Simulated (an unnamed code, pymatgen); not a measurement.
**Zn₂Fe: calculated diffraction lines**

Space group Fm-3m (no. 225), a = 5.8067 Å.

```
site  atom    x    y    z
  8c    Zn  1/4  3/4  3/4
  4a    Fe    0    0    0
```

A made-up structure: cell and coordinates come from a PBE relaxation of a made-up starting structure.

Predict the lines for Cu Kα1 X-rays, λ = 1.54056 Å, 5° to 150° (lines of intensity 2 or more), with isotropic B of 1.12 Å² (Zn) and 1 Å² (Fe).

```csv
2θ (°),d (Å),I,hkl
26.566,3.3525,25.6,111
30.771,2.9033,25.0,200
44.074,2.0530,100.0,220
52.203,1.7508,9.5,311
54.713,1.6762,5.6,222
64.094,1.4517,13.3,400
70.652,1.3321,3.1,331
72.776,1.2984,6.0,420
81.064,1.1853,22.9,422
87.148,1.1175,2.0,"511, 333"
97.251,1.0265,6.8,440
103.403,0.9815,2.0,531
105.486,0.9678,2.6,"442, 600"
114.065,0.9181,10.8,620
133.577,0.8381,3.8,444
142.647,0.8131,2.3,"711, 551"
146.110,0.8052,2.4,640
```

The strongest lines are 220 at 44.07°, 111 at 26.57° and 200 at 30.77°. Calculated with pymatgen: kinematic powder X-ray diffraction, neutral independent atoms without anomalous dispersion, Lorentz-polarisation factor of an unpolarised beam without monochromator.

Intensity goes as |F|² × multiplicity × Lorentz-polarisation factor, with F = Σ f exp(−B s²) × Σ exp 2πi(hx + ky + lz) over the elements, s = sin θ/λ (f in electrons):

| hkl | s (Å⁻¹) | Zn: f·T × phase sum | Fe: f·T × phase sum | abs F | m | LP | I |
| --- | --- | --- | --- | --- | --- | --- | --- |
| 220 | 0.244 | 21.25 × (8.00) | 17.48 × (4.00) | 239.9 | 12 | 11.6 | 100.0 |
| 111 | 0.149 | 25.52 × (0.00) | 21.39 × (4.00) | 85.6 | 8 | 35.0 | 25.6 |
| 640 | 0.621 | 7.64 × (-8.00) | 6.34 × (4.00) | 35.8 | 24 | 6.3 | 2.4 |

For 220, |F| is 100 % of what all atoms in phase would give; for 640 it is 41 %.

Give the powder pattern for neutrons of λ = 2.41 Å, 2θ from 0° to 120° (lines of intensity 1 or more; no thermal factor).

```tsv
2θ (°)	d (Å)	I	hkl
42.131	3.3525	31.8	111
71.882	2.0530	100.0	220
86.986	1.7508	33.5	311
112.214	1.4517	36.3	400
```

The strongest lines are 220 at 71.88°, 400 at 112.21° and 311 at 86.99°. Calculated with pymatgen: kinematic powder neutron diffraction, constant wavelength, bound coherent scattering lengths of natural elements, Lorentz factor 1/(sin² θ cos θ), nuclear scattering alone.

Scattering powers: Zn Z = 30, b = 5.68 fm and Fe Z = 26, b = 9.45 fm.

Run times and hardware (Zn2Fe), all on 4 threads of AMD EPYC 9R14 (Zen 4), shared host:

| program | run | level | atoms | k-mesh | cutoff | wall time |
| --- | --- | --- | --- | --- | --- | --- |
| pymatgen | X-ray powder pattern | – | – | – | – | 1.3 s |
| pymatgen | neutron powder pattern | – | – | – | – | 1 s |
| unnamed code | cell relaxation | PBE, spin-polarised | 3 | 9×9×9 | 420 eV | 9.2 s |

[Logs are printed without paths, hosts, clocks, repeated set-up lines and the standing remarks that a program may print on its own settings, such as how far it seeks lower states.]

[A formula made up here can match a known compound.]
